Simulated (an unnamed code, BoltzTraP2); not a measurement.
# Band extrema and thermoelectric coefficients of KNaBr2 (invented, CuAu-ordered zincblende type), part 2 of 4

Aim: where do the bands of KNaBr2 (invented, CuAu-ordered zincblende type) have their extrema, how heavy are electrons and holes, and what Seebeck coefficient follows?

unnamed code; DFT PBE, scalar-relativistic, plane waves, PAW.

So far, gap on the ground-state mesh (eV): step 2 (a first look on a coarse mesh) 4.23; step 3 (relaxing cell and atoms) 4.11.

### 4. Relaxing the structure

Gaps and masses hang on the geometry, which is therefore relaxed at this level first.

Contents of input.yaml:

```yaml
crystal:
  lattice:
    - [4.9548470719, 0.0, 0.0]
    - [0.0, 4.9548470719, 0.0]
    - [0.0, 0.0, 7.0287765699]
  atoms:
    - { symbol: Na, position: [0.0, 0.0, 0.0] }
    - { symbol: K, position: [0.5, 0.5, 0.5] }
    - { symbol: Br, position: [0.0, 0.5, 0.2148420304] }
    - { symbol: Br, position: [0.5, 0.0, 0.7851579696] }
kpoints:
  mp_grid: { grid: [6, 6, 4] }
hamiltonian:
  xc: pbe
scf:
  occupations: { method: gaussian, width: 0.02 }
output:
  forces: true
  stress: true
  eigenvalues: true
  write_density: true
  write_potential: true
  elf: true
  volumetric_format: npy
relax:
  adjacent_minimum: "off"
  f_tol: 0.005
  max_steps: 80
  cell: { stress_tol: 0.05 }
```

Started as:

```console
$ dft run input.yaml --threads 2 --pin off --max-ram 5120MiB --backend cpu --events-out ev --progress --plain --runs-dir out
```

Numbers of over 12 decimals in the logs are rounded to 6 here.

Output:

```text
[...]
Crystal: 4 atoms, lattice volume = 172.560 Å³
Basis set: ecut = 420 eV, 3379 PW (Γ), exchange–correlation on 72×72×96 points (8 copies of the dense FFT grid, shifted against one another)
Bands: 20, of which v1, the nominal top of the filled ones, is band 16 counted from 1 (15 counted from 0)
Symmetry: 8 space group operations
[...]
k-points: 30 of 144 (time reversal used)
[...]
SCF iter   1: F=—  HF=-8596.927408 eV  |F-HF|=—  |Δ(HF+E_count)|=         —  Δρ=3.61e-4  dr2=5.93e-4  ethr=1.77e-3  ⟨swp⟩=9.3  Hψ=3656  notcnv=0
[...]
SCF iter   6: F=-8596.925912 eV  HF=-8596.925912 eV  |F-HF|=2.52e-9  |Δ(HF+E_count)|=   2.84e-8  Δρ=2.13e-6  dr2=1.84e-8  ethr=3.13e-10  ⟨swp⟩=10.9  Hψ=4771  notcnv=0
SCF 1 converged in 6 iterations: F = -8596.925912 eV  dr2 = 1.84e-8
[...]
relax step   1: F+E_penalty+E_count = -8596.92591162 eV  Δ(F+E_penalty+E_count) = +0.000e0 eV  max|allowed force component| = 1.227e-2 eV/Å  Δτ_max = 0.0000 Å  P = +0.030 GPa  Ω = 172.560 Å³  (6 SCF iters, dr2 threshold 1.00e-7 eV, accepted)
Crystal: 4 atoms, lattice volume = 172.758 Å³
[...]
SCF iter   4: F=-8596.925991 eV  HF=-8596.925991 eV  |F-HF|=4.81e-9  |Δ(HF+E_count)|=   1.94e-8  Δρ=1.83e-6  dr2=4.70e-9  ethr=2.94e-11  ⟨swp⟩=7.2  Hψ=4194  notcnv=0
SCF 2 converged in 4 iterations: F = -8596.925991 eV  dr2 = 4.70e-9
relax step   2: F+E_penalty+E_count = -8596.92599096 eV  Δ(F+E_penalty+E_count) = -7.934e-5 eV  max|allowed force component| = 3.770e-3 eV/Å  Δτ_max = 0.0036 Å  P = +0.015 GPa  Ω = 172.758 Å³  energy of the carried Pulay correction = -5.839e-6 eV  (4 SCF iters, dr2 threshold 9.41e-9 eV, accepted)
[...]
SCF iter   1: F=—  HF=-8596.925612 eV  |F-HF|=—  |Δ(HF+E_count)|=         —  Δρ=4.00e-5  dr2=6.35e-8  ethr=1.07e-6  ⟨swp⟩=3.0  Hψ=5247  notcnv=0
eigensolver tolerance schedule: the retry pair's looser diagonalisation over-reported the residual by 5367.77 of it (diagonalisation noise at an unbounded share of the residual, at the tolerance the schedule requests for it); recorded, not acted on — ethr = c·dr2/N_el stays at c = 1.0e-1
[...]
SCF iter   2: F=—  HF=-8596.925886 eV  |F-HF|=—  |Δ(HF+E_count)|=   2.74e-4  Δρ=2.02e-5  dr2=1.75e-8  ethr=1.98e-10  ⟨swp⟩=3.1  Hψ=1447  notcnv=0
[...]
SCF iter   5: F=-8596.925997 eV  HF=-8596.925997 eV  |F-HF|=8.37e-10  |Δ(HF+E_count)|=   7.50e-9  Δρ=9.73e-8  dr2=1.32e-11  ethr=1.00e-12  ⟨swp⟩=5.2  Hψ=3337  notcnv=0
SCF 3 converged in 5 iterations: F = -8596.925997 eV  dr2 = 1.32e-11
relax step   3: F+E_penalty+E_count = -8596.92599718 eV  Δ(F+E_penalty+E_count) = -6.222e-6 eV  max|allowed force component| = 3.766e-3 eV/Å  Δτ_max = 0.0000 Å  P = +0.015 GPa  Ω = 172.758 Å³  stress off target by 1.55e-2 GPa  SCF on the basis re-selected at this cell (its energy is not comparable with the rows above)  (5 SCF iters)
[...]
SCF converged after 5 iterations
Free energy (F): -8596.925997 eV
[...]
Internal energy: -8596.925997 eV  (E = F + TS)
E sigma→0 (E₀):  -8596.925997 eV
Fermi energy:    1.109123 eV
[...]
--- Forces (eV/Å), atoms counted from 1 ---
  atom   1  Na     0.00000000     0.00000000    -0.00000000
  atom   2  K      0.00000000     0.00000000    -0.00000000
  atom   3  Br    -0.00000000    -0.00000000    -0.00376610
  atom   4  Br    -0.00000000    -0.00000000     0.00376610
  max |Σ_I F_I| component: 4.69e-17 eV/Å
--- Stress (GPa, compression-positive) ---
        0.015454       0.000000       0.000000
        0.000000       0.015454       0.000000
        0.000000       0.000000       0.012768
  P = ⅓ Tr σ = 0.0146 GPa (0.146 kbar)
--- Band table (eV; the first three rows and the last of 30) ---
  k-point 0: bands = [... 12 lower, -1.2294, -1.0016, -0.9595, -0.9595, 3.1617, 5.0462, 6.3679, 7.4455]
  k-point 1: bands = [... 12 lower, -1.2380, -1.1256, -0.9513, -0.9513, 3.5478, 5.0568, 6.3940, 7.1158]
  k-point 2: bands = [... 12 lower, -1.2462, -1.2462, -0.9435, -0.9435, 4.4455, 4.4492, 6.4620, 7.0577]
  k-point 29: bands = [... 12 lower, -1.3424, -1.1973, -1.1807, -1.1807, 5.6035, 5.6035, 6.0880, 7.4860]
--- Relaxed structure (2 steps of the walk, 2 accepted, 1 SCFs on fresh bases) ---
[...]
cell:  # Å, volume = 172.7576 Å³
    - [4.956914, 0.0, 0]
    - [0.0, 4.956914, 0.0]
    - [0, 0.0, 7.030959]
  atoms:
    - { symbol: Na, position: [0, 0.0, 0.0] }
    - { symbol: K, position: [0.500000, 0.500000, 0.5] }
    - { symbol: Br, position: [0, 0.500000, 0.214327] }
    - { symbol: Br, position: [0.500000, 0.0, 0.785673] }
```

The job ended after 15 s (2 threads of Arm Neoverse V2, shared host; peak memory 0.42 GiB).

Little changed from the start: no atom moved by 0.005 Å and no cell edge by 0.1 %.

Numbers from this step:

```
free energy                         : -8596.9260 eV
pressure                            : 0.01456 GPa
energy per atom                     : -2149.2315 eV
volume per atom                     : 43.19 Å³
gap on the ground-state mesh        : 4.105 eV
direct gap on the ground-state mesh : 4.121 eV
```

Valence density in the ac plane at fractional y = 0.000, with atoms of Na and Br within 0.2 Å of it. It is the smooth field of the valence electrons, not physical close to the nuclei.

Ten steps, logarithmic in the rise over the least value, from '_' (0 e/Å³) to '@' (18 e/Å³), each cell a mean:
```
@@##::__....::::....__..==%%
++--......--------::..__..==
______..::========--::..____
______..--==--::--==::..____
______..--==----==--::..____
______..::--======--..______
________..::----::....______
__________........__________
____________________________
____________________________
____________________________
____________________________
____________________________
____________________________
____________________________
____________________________
::..______________________::
##++..__________________--**
@@%%--________________..++@@
```
Columns run along a (5.0 Å), rows up along c (7.0 Å). Atoms in or near the plane, at fractional coordinates: Na at (0.00, 0.00), Br at (0.50, 0.79).

Electrostatic potential energy in the ac plane at fractional y = 0.000, with atoms of Na and Br within 0.2 Å of it. With pseudopotentials it is smooth inside the atoms' cores, unlike the true potential.

Values in eV, 19 rows by 14 columns, each cell a mean:
```
-60 -34  -6   1   3   3   3   2   3   4   3  -1 -15 -50
-18  -8  -1   2   2  -3 -15 -19  -9   0   3   1  -3 -13
 -1   0   2   3  -1 -27 -55 -61 -47 -12   1   3   2   0
  3   3   4   3  -6 -48 -66 -67 -64 -26   0   4   4   3
  4   5   5   4  -4 -43 -65 -67 -61 -21   1   4   5   4
  5   5   5   5   1 -16 -41 -47 -32  -5   3   5   5   5
  5   5   5   5   4   1  -4  -6  -2   3   5   5   5   5
  5   5   5   5   5   5   4   4   4   5   5   5   5   5
  5   5   5   5   5   5   5   5   5   5   5   5   5   5
  5   5   5   5   5   5   5   5   5   5   5   5   5   5
  5   5   5   5   5   5   5   5   5   5   5   5   5   5
  5   5   5   5   5   5   5   5   5   5   5   5   5   5
  5   5   5   5   5   5   5   5   5   5   5   5   5   5
  5   5   5   5   5   5   5   5   5   5   5   5   5   5
  4   4   4   4   5   5   5   5   5   5   5   4   4   4
  1   2   3   4   4   5   5   5   5   5   4   3   2   1
 -6  -3   1   3   4   5   5   5   5   5   4   2  -1  -5
-41 -20  -4   2   4   5   5   5   5   4   3   0  -9 -31
-67 -44  -9   1   4   5   5   5   5   4   3  -2 -20 -60
```
Columns run along a (5.0 Å; values clipped at the 3rd and 97th percentile), rows up along c (7.0 Å). Atoms in or near the plane, at fractional coordinates: Na at (0.00, 0.00), Br at (0.50, 0.79).

ELF in the ac plane at fractional y = 0.000, with atoms of Na and Br within 0.2 Å of it. It is the smooth field of the valence electrons, not physical close to the nuclei.

Values, 19 rows by 14 columns, each cell a mean:
```
0.43 0.57 0.26 0.06 0.47 0.76 0.80 0.81 0.79 0.69 0.24 0.07 0.45 0.53
0.54 0.34 0.07 0.27 0.76 0.86 0.87 0.87 0.87 0.84 0.58 0.11 0.15 0.47
0.10 0.04 0.14 0.61 0.85 0.84 0.54 0.41 0.70 0.88 0.79 0.39 0.05 0.07
0.01 0.06 0.39 0.75 0.87 0.68 0.11 0.03 0.31 0.86 0.83 0.63 0.21 0.02
0.01 0.13 0.48 0.74 0.85 0.73 0.21 0.09 0.41 0.85 0.81 0.65 0.32 0.04
0.01 0.11 0.42 0.67 0.81 0.85 0.73 0.66 0.80 0.85 0.76 0.58 0.28 0.04
0.01 0.07 0.30 0.55 0.72 0.82 0.86 0.86 0.84 0.78 0.65 0.45 0.18 0.02
0.00 0.03 0.16 0.37 0.56 0.69 0.75 0.76 0.73 0.64 0.48 0.28 0.09 0.01
0.00 0.01 0.04 0.15 0.32 0.46 0.53 0.55 0.51 0.40 0.24 0.09 0.02 0.00
0.00 0.00 0.01 0.02 0.07 0.16 0.22 0.23 0.20 0.12 0.05 0.01 0.00 0.00
0.00 0.00 0.00 0.00 0.01 0.02 0.04 0.04 0.03 0.01 0.01 0.00 0.00 0.00
0.00 0.00 0.00 0.00 0.00 0.00 0.00 0.00 0.00 0.00 0.00 0.00 0.00 0.00
0.01 0.01 0.00 0.00 0.00 0.00 0.00 0.00 0.00 0.00 0.00 0.00 0.01 0.01
0.01 0.01 0.01 0.00 0.00 0.00 0.00 0.00 0.00 0.00 0.00 0.01 0.01 0.01
0.00 0.01 0.01 0.01 0.00 0.00 0.00 0.00 0.00 0.00 0.00 0.01 0.01 0.01
0.02 0.01 0.01 0.00 0.00 0.01 0.01 0.01 0.01 0.00 0.00 0.01 0.01 0.02
0.33 0.20 0.05 0.01 0.01 0.03 0.06 0.07 0.05 0.02 0.01 0.01 0.10 0.28
0.57 0.56 0.24 0.02 0.03 0.17 0.28 0.31 0.25 0.10 0.01 0.07 0.42 0.59
0.27 0.55 0.37 0.03 0.15 0.50 0.60 0.62 0.57 0.36 0.05 0.12 0.54 0.43
```
Columns run along a (5.0 Å), rows up along c (7.0 Å). Atoms in or near the plane, at fractional coordinates: Na at (0.00, 0.00), Br at (0.50, 0.79).

### 5. Tighter thresholds

The runs that follow take small differences, which need a base closer to rest than an ordinary relaxation gives.

Contents of input.yaml:

```yaml
crystal:
  lattice:
    - [4.9569137474, 0.0, 0.0]
    - [0.0, 4.9569137474, 0.0]
    - [0.0, 0.0, 7.0309587682]
  atoms:
    - { symbol: Na, position: [0.0, 0.0, 0.0] }
    - { symbol: K, position: [0.5, 0.5, 0.5] }
    - { symbol: Br, position: [0.0, 0.5, 0.2143272929] }
    - { symbol: Br, position: [0.5, 0.0, 0.7856727071] }
kpoints:
  mp_grid: { grid: [6, 6, 4] }
hamiltonian:
  xc: pbe
scf:
  occupations: { method: fixed }
output:
  forces: true
  stress: true
  eigenvalues: true
relax:
  adjacent_minimum: "off"
  f_tol: 0.001
  max_steps: 60
  cell: { stress_tol: 0.01 }
```

Output:

```text
[...]
Crystal: 4 atoms, lattice volume = 172.758 Å³
Basis set: ecut = 420 eV, 3379 PW (Γ), exchange–correlation on 72×72×96 points (8 copies of the dense FFT grid, shifted against one another)
Bands: 20, of which v1, the nominal top of the filled ones, is band 16 counted from 1 (15 counted from 0)
Symmetry: 8 space group operations
[...]
k-points: 30 of 144 (time reversal used)
[...]
--- Relaxed structure (3 steps of the walk, 3 accepted, 1 SCFs on fresh bases) ---
[...]
cell:  # Å, volume = 172.9551 Å³
    - [4.959604, 0.0, 0]
    - [0.0, 4.959604, 0.0]
    - [0, 0.0, 7.031364]
  atoms:
    - { symbol: Na, position: [0, 0.0, 0] }
    - { symbol: K, position: [0.500000, 0.500000, 0.5] }
    - { symbol: Br, position: [0, 0.500000, 0.214058] }
    - { symbol: Br, position: [0.500000, 0.0, 0.785942] }
[key lines of the parts left out:]
SCF converged after 6 iterations
Free energy (F): -8596.926013 eV
Fermi energy:    -0.947916 eV
P = ⅓ Tr σ = 0.0008 GPa (0.008 kbar)
```

The job ended after 19 s (2 threads; peak memory 0.41 GiB; 37 s of CPU time).

Little changed from the start: no atom moved by 0.005 Å and no cell edge by 0.1 %.

Numbers from this step:

```
pressure                            : 7.78e-4 GPa
volume per atom                     : 43.24 Å³
gap on the ground-state mesh        : 4.102 eV
direct gap on the ground-state mesh : 4.118 eV
```

### 6. Bands over the whole zone

Transport needs the bands over the whole zone. They are solved at fixed density on 12×12×8 points, with empty bands.

Contents of input.yaml:

```yaml
crystal:
  lattice:
    - [4.9596035585, 0.0, 0.0]
    - [0.0, 4.9596035585, 0.0]
    - [0.0, 0.0, 7.0313636095]
  atoms:
    - { symbol: Na, position: [0.0, 0.0, 0.0] }
    - { symbol: K, position: [0.5, 0.5, 0.5] }
    - { symbol: Br, position: [0.0, 0.5, 0.2140584013] }
    - { symbol: Br, position: [0.5, 0.0, 0.7859415987] }
kpoints:
  mp_grid: { grid: [6, 6, 4] }
  band_path:
    path:
      - [[0.0, 0.0, 0.0], [0.0, 0.5, 0.0], [0.5, 0.5, 0.0], [0.0, 0.0, 0.0], [0.0, 0.0, 0.5], [0.0, 0.5, 0.5], [0.5, 0.5, 0.5], [0.0, 0.0, 0.5]]
      - [[0.0, 0.5, 0.0], [0.0, 0.5, 0.5]]
      - [[0.5, 0.5, 0.0], [0.5, 0.5, 0.5]]
    npoints: 8
hamiltonian:
  xc: pbe
scf:
  occupations: { method: gaussian, width: 0.01 }
  n_extra_bands: 10
output:
  eigenvalues: true
  boltztrap: { nscf_kmesh: [12, 12, 8] }
checkpoint:
  read: start.run
  write: ck
  compress: false
  write_wavefunctions: false
  write_every: 100000
```

Output:

```text
Warning: checkpoint.read: basis.xc_grid differs: saved 2, current 1 (points along each axis for each point of the dense box; where the key is left out runs that use forces, runs that use the stress, dielectric runs by a finite field, finite-displacement phonons, runs of phonons.displacement_patterns under a GGA or a meta-GGA, phonons by method: dfpt, dielectric runs by the response, runs on support functions, runs on [...]
[...]
Crystal: 4 atoms, lattice volume = 172.955 Å³
Basis set: ecut = 420 eV, 3379 PW (Γ)
Bands: 26, of which v1, the nominal top of the filled ones, is band 16 counted from 1 (15 counted from 0)
Symmetry: 8 space group operations
[...]
k-points: 30 of 144 (time reversal used)
[...]
SCF iter   3: F=-8596.926265 eV  HF=-8596.926265 eV  |F-HF|=1.12e-8  |Δ(HF+E_count)|=   2.44e-8  Δρ=6.31e-7  dr2=1.12e-9  ethr=1.14e-11  ⟨swp⟩=1.0  Hψ=2080  notcnv=0
SCF 1 converged in 3 iterations: F = -8596.926265 eV  dr2 = 1.12e-9
[...]
NSCF: frozen V_eff on 75 k-points
[...]
SCF converged after 3 iterations
Free energy (F): -8596.926265 eV
[...]
Internal energy: -8596.926265 eV  (E = F + TS)
E sigma→0 (E₀):  -8596.926265 eV
Fermi energy:    1.102525 eV
[...]
--- Band table (eV; the first three rows and the last of 30) ---
  k-point 0: bands = [... 12 lower, -1.2350, -1.0061, -0.9638, -0.9638, 3.1530, 5.0381, 6.3606, 7.4325, ... 6 higher]
  k-point 1: bands = [... 12 lower, -1.2435, -1.1299, -0.9556, -0.9556, 3.5389, 5.0483, 6.3868, 7.1045, ... 6 higher]
  k-point 2: bands = [... 12 lower, -1.2516, -1.2516, -0.9480, -0.9480, 4.4358, 4.4407, 6.4555, 7.0512, ... 6 higher]
  k-point 29: bands = [... 12 lower, -1.3474, -1.2002, -1.1853, -1.1853, 5.5948, 5.5948, 6.0781, 7.4806, ... 6 higher]
```

It took 34 s on 2 threads; peak memory 0.55 GiB; 67 s of CPU time.

This step gave:

| Item | Value |
| --- | --- |
| free energy | -8596.9263 eV |
| energy per atom | -2149.2316 eV |
| gap on the ground-state mesh | 4.101 eV |
| direct gap on the ground-state mesh | 4.117 eV |

The electronic bands at the labelled points (eV, zero at the Fermi level of the run; v1 is the highest filled band, c1 the lowest empty one):

```
    point     v4     v3     v2     v1    c1    c2    c3    c4
        Γ  -2.34  -2.11  -2.07  -2.07  2.05  3.94  5.26  6.33
  halfway  -2.30  -2.27  -2.12  -2.07  2.77  4.37  5.39  5.98
        X  -2.28  -2.26  -2.26  -2.07  4.14  4.31  5.22  5.57
  halfway  -2.39  -2.31  -2.24  -2.07  4.21  4.22  5.24  5.71
        M  -2.38  -2.27  -2.27  -2.07  4.08  4.08  4.76  6.23
  halfway  -2.42  -2.37  -2.16  -2.06  3.34  4.50  5.50  5.72
        Γ  -2.34  -2.11  -2.07  -2.07  2.05  3.94  5.26  6.33
  halfway  -2.35  -2.23  -2.06  -2.06  2.44  3.95  5.28  6.00
        Z  -2.35  -2.35  -2.05  -2.05  3.33  3.34  5.35  5.95
  halfway  -2.31  -2.21  -2.09  -2.06  3.63  3.88  5.59  5.75
        R  -2.26  -2.16  -2.08  -2.07  4.00  4.66  5.18  5.42
  halfway  -2.46  -2.24  -2.20  -2.12  4.59  4.82  4.89  5.37
        A  -2.45  -2.30  -2.29  -2.29  4.49  4.49  4.98  6.38
  halfway  -2.47  -2.27  -2.13  -2.08  4.09  4.29  5.51  5.58
        Z  -2.35  -2.35  -2.05  -2.05  3.33  3.34  5.35  5.95
jump to X  -2.28  -2.26  -2.26  -2.07  4.14  4.31  5.22  5.57
  halfway  -2.26  -2.21  -2.15  -2.07  4.08  4.46  5.17  5.48
        R  -2.26  -2.16  -2.08  -2.07  4.00  4.66  5.18  5.42
jump to M  -2.38  -2.27  -2.27  -2.07  4.08  4.08  4.76  6.23
  halfway  -2.45  -2.28  -2.28  -2.15  4.26  4.26  4.86  6.29
        A  -2.45  -2.30  -2.29  -2.29  4.49  4.49  4.98  6.38
```

The path shows an indirect gap of 4.10 eV (valence top at Z, conduction bottom at Γ). The least direct gap is 4.12 eV.

### 7. Locating the extrema

An extremum need not lie on a mesh point. Small steps around each candidate give slope and curvature, and a Newton step moves towards the true extremum.

input.yaml, the sections that differ from step 6:

```yaml
kpoints:
  mp_grid: { grid: [6, 6, 4] }
output:
  eigenvalues: true
  eigenstates:
    kpoints:
      - [0.25, 0.25, 0.0]
      - [0.291666667, 0.25, 0.0]
      - [0.25, 0.291666667, 0.0]
      - [0.25, 0.25, 0.059071956]
      - [0.279462783, 0.279462783, 0.0]
      - [0.279462783, 0.220537217, 0.0]
      - [0.279462783, 0.25, 0.041770181]
      - [0.279462783, 0.25, -0.041770181]
      - [0.25, 0.279462783, 0.041770181]
      - [0.25, 0.279462783, -0.041770181]
      - [0.208333333, 0.25, 0.0]
      - [0.25, 0.208333333, 0.0]
      - [0.25, 0.25, -0.059071956]
      - [0.220537217, 0.220537217, 0.0]
      - [0.220537217, 0.279462783, 0.0]
      - [0.220537217, 0.25, -0.041770181]
      - [0.220537217, 0.25, 0.041770181]
      - [0.25, 0.220537217, -0.041770181]
      - [0.25, 0.220537217, 0.041770181]
# crystal, hamiltonian, scf, checkpoint: as in step 6
```

Output:

```text
[...]
Crystal: 4 atoms, lattice volume = 172.955 Å³
Basis set: ecut = 420 eV, 3379 PW (Γ)
Bands: 26, of which v1, the nominal top of the filled ones, is band 16 counted from 1 (15 counted from 0)
Symmetry: 8 space group operations
[...]
k-points: 30 of 144 (time reversal used)
[...]
SCF iter   3: F=-8596.926265 eV  HF=-8596.926265 eV  |F-HF|=1.12e-8  |Δ(HF+E_count)|=   2.44e-8  Δρ=6.31e-7  dr2=1.12e-9  ethr=1.14e-11  ⟨swp⟩=1.0  Hψ=2080  notcnv=0
SCF 1 converged in 3 iterations: F = -8596.926265 eV  dr2 = 1.12e-9
[...]
SCF converged after 3 iterations
Free energy (F): -8596.926265 eV
[...]
Internal energy: -8596.926265 eV  (E = F + TS)
E sigma→0 (E₀):  -8596.926265 eV
Fermi energy:    1.102525 eV
[...]
--- Band table (eV; the first three rows and the last of 30) ---
  k-point 0: bands = [... 12 lower, -1.2350, -1.0061, -0.9638, -0.9638, 3.1530, 5.0381, 6.3606, 7.4325, ... 6 higher]
  k-point 1: bands = [... 12 lower, -1.2435, -1.1299, -0.9556, -0.9556, 3.5389, 5.0483, 6.3868, 7.1045, ... 6 higher]
  k-point 2: bands = [... 12 lower, -1.2516, -1.2516, -0.9480, -0.9480, 4.4358, 4.4407, 6.4555, 7.0512, ... 6 higher]
  k-point 29: bands = [... 12 lower, -1.3474, -1.2002, -1.1853, -1.1853, 5.5948, 5.5948, 6.0781, 7.4806, ... 6 higher]
```

Wall time 8.4 s (2 threads); peak memory 0.4 GiB.

### 8. Locating the extrema

input.yaml, the sections that differ from step 7:

```yaml
output:
  eigenvalues: true
  eigenstates:
    kpoints:
      - [0.244983516, 0.244983516, 0.0]
      - [0.258872405, 0.244983516, 0.0]
      - [0.244983516, 0.258872405, 0.0]
      - [0.244983516, 0.244983516, 0.019690652]
      - [0.254804444, 0.254804444, 0.0]
      - [0.254804444, 0.235162589, 0.0]
      - [0.254804444, 0.244983516, 0.013923394]
      - [0.254804444, 0.244983516, -0.013923394]
      - [0.244983516, 0.254804444, 0.013923394]
      - [0.244983516, 0.254804444, -0.013923394]
      - [0.231094627, 0.244983516, 0.0]
      - [0.244983516, 0.231094627, 0.0]
      - [0.244983516, 0.244983516, -0.019690652]
      - [0.235162589, 0.235162589, 0.0]
      - [0.235162589, 0.254804444, 0.0]
      - [0.235162589, 0.244983516, -0.013923394]
      - [0.235162589, 0.244983516, 0.013923394]
      - [0.244983516, 0.235162589, -0.013923394]
      - [0.244983516, 0.235162589, 0.013923394]
# crystal, kpoints, hamiltonian, scf, checkpoint: as in step 7
```

Output:

```text
[...]
Crystal: 4 atoms, lattice volume = 172.955 Å³
Basis set: ecut = 420 eV, 3379 PW (Γ)
Bands: 26, of which v1, the nominal top of the filled ones, is band 16 counted from 1 (15 counted from 0)
Symmetry: 8 space group operations
[...]
k-points: 30 of 144 (time reversal used)
[...]
--- Band table (eV; the first three rows and the last of 30) ---
  k-point 0: bands = [... 12 lower, -1.2350, -1.0061, -0.9638, -0.9638, 3.1530, 5.0381, 6.3606, 7.4325, ... 6 higher]
  k-point 1: bands = [... 12 lower, -1.2435, -1.1299, -0.9556, -0.9556, 3.5389, 5.0483, 6.3868, 7.1045, ... 6 higher]
  k-point 2: bands = [... 12 lower, -1.2516, -1.2516, -0.9480, -0.9480, 4.4358, 4.4407, 6.4555, 7.0512, ... 6 higher]
  k-point 29: bands = [... 12 lower, -1.3474, -1.2002, -1.1853, -1.1853, 5.5948, 5.5948, 6.0781, 7.4806, ... 6 higher]
[key lines of the parts left out:]
SCF converged after 3 iterations
Free energy (F): -8596.926265 eV
Fermi energy:    1.102525 eV
```

Elapsed: 8.3 s, on 2 threads; peak memory 0.4 GiB; 16 s of CPU time.

[end of part 2 of 4]

[Launcher and loader lines and one remark on files are left out of these logs.]

[Logs are printed without paths, hosts, clocks, repeated set-up lines and the standing remarks that a program may print on its own settings, such as how far it seeks lower states.]

[Hosts, paths, dates, database ids (printed as entryN), source tags and the programs' standing remarks are cut or masked in the printed files.]
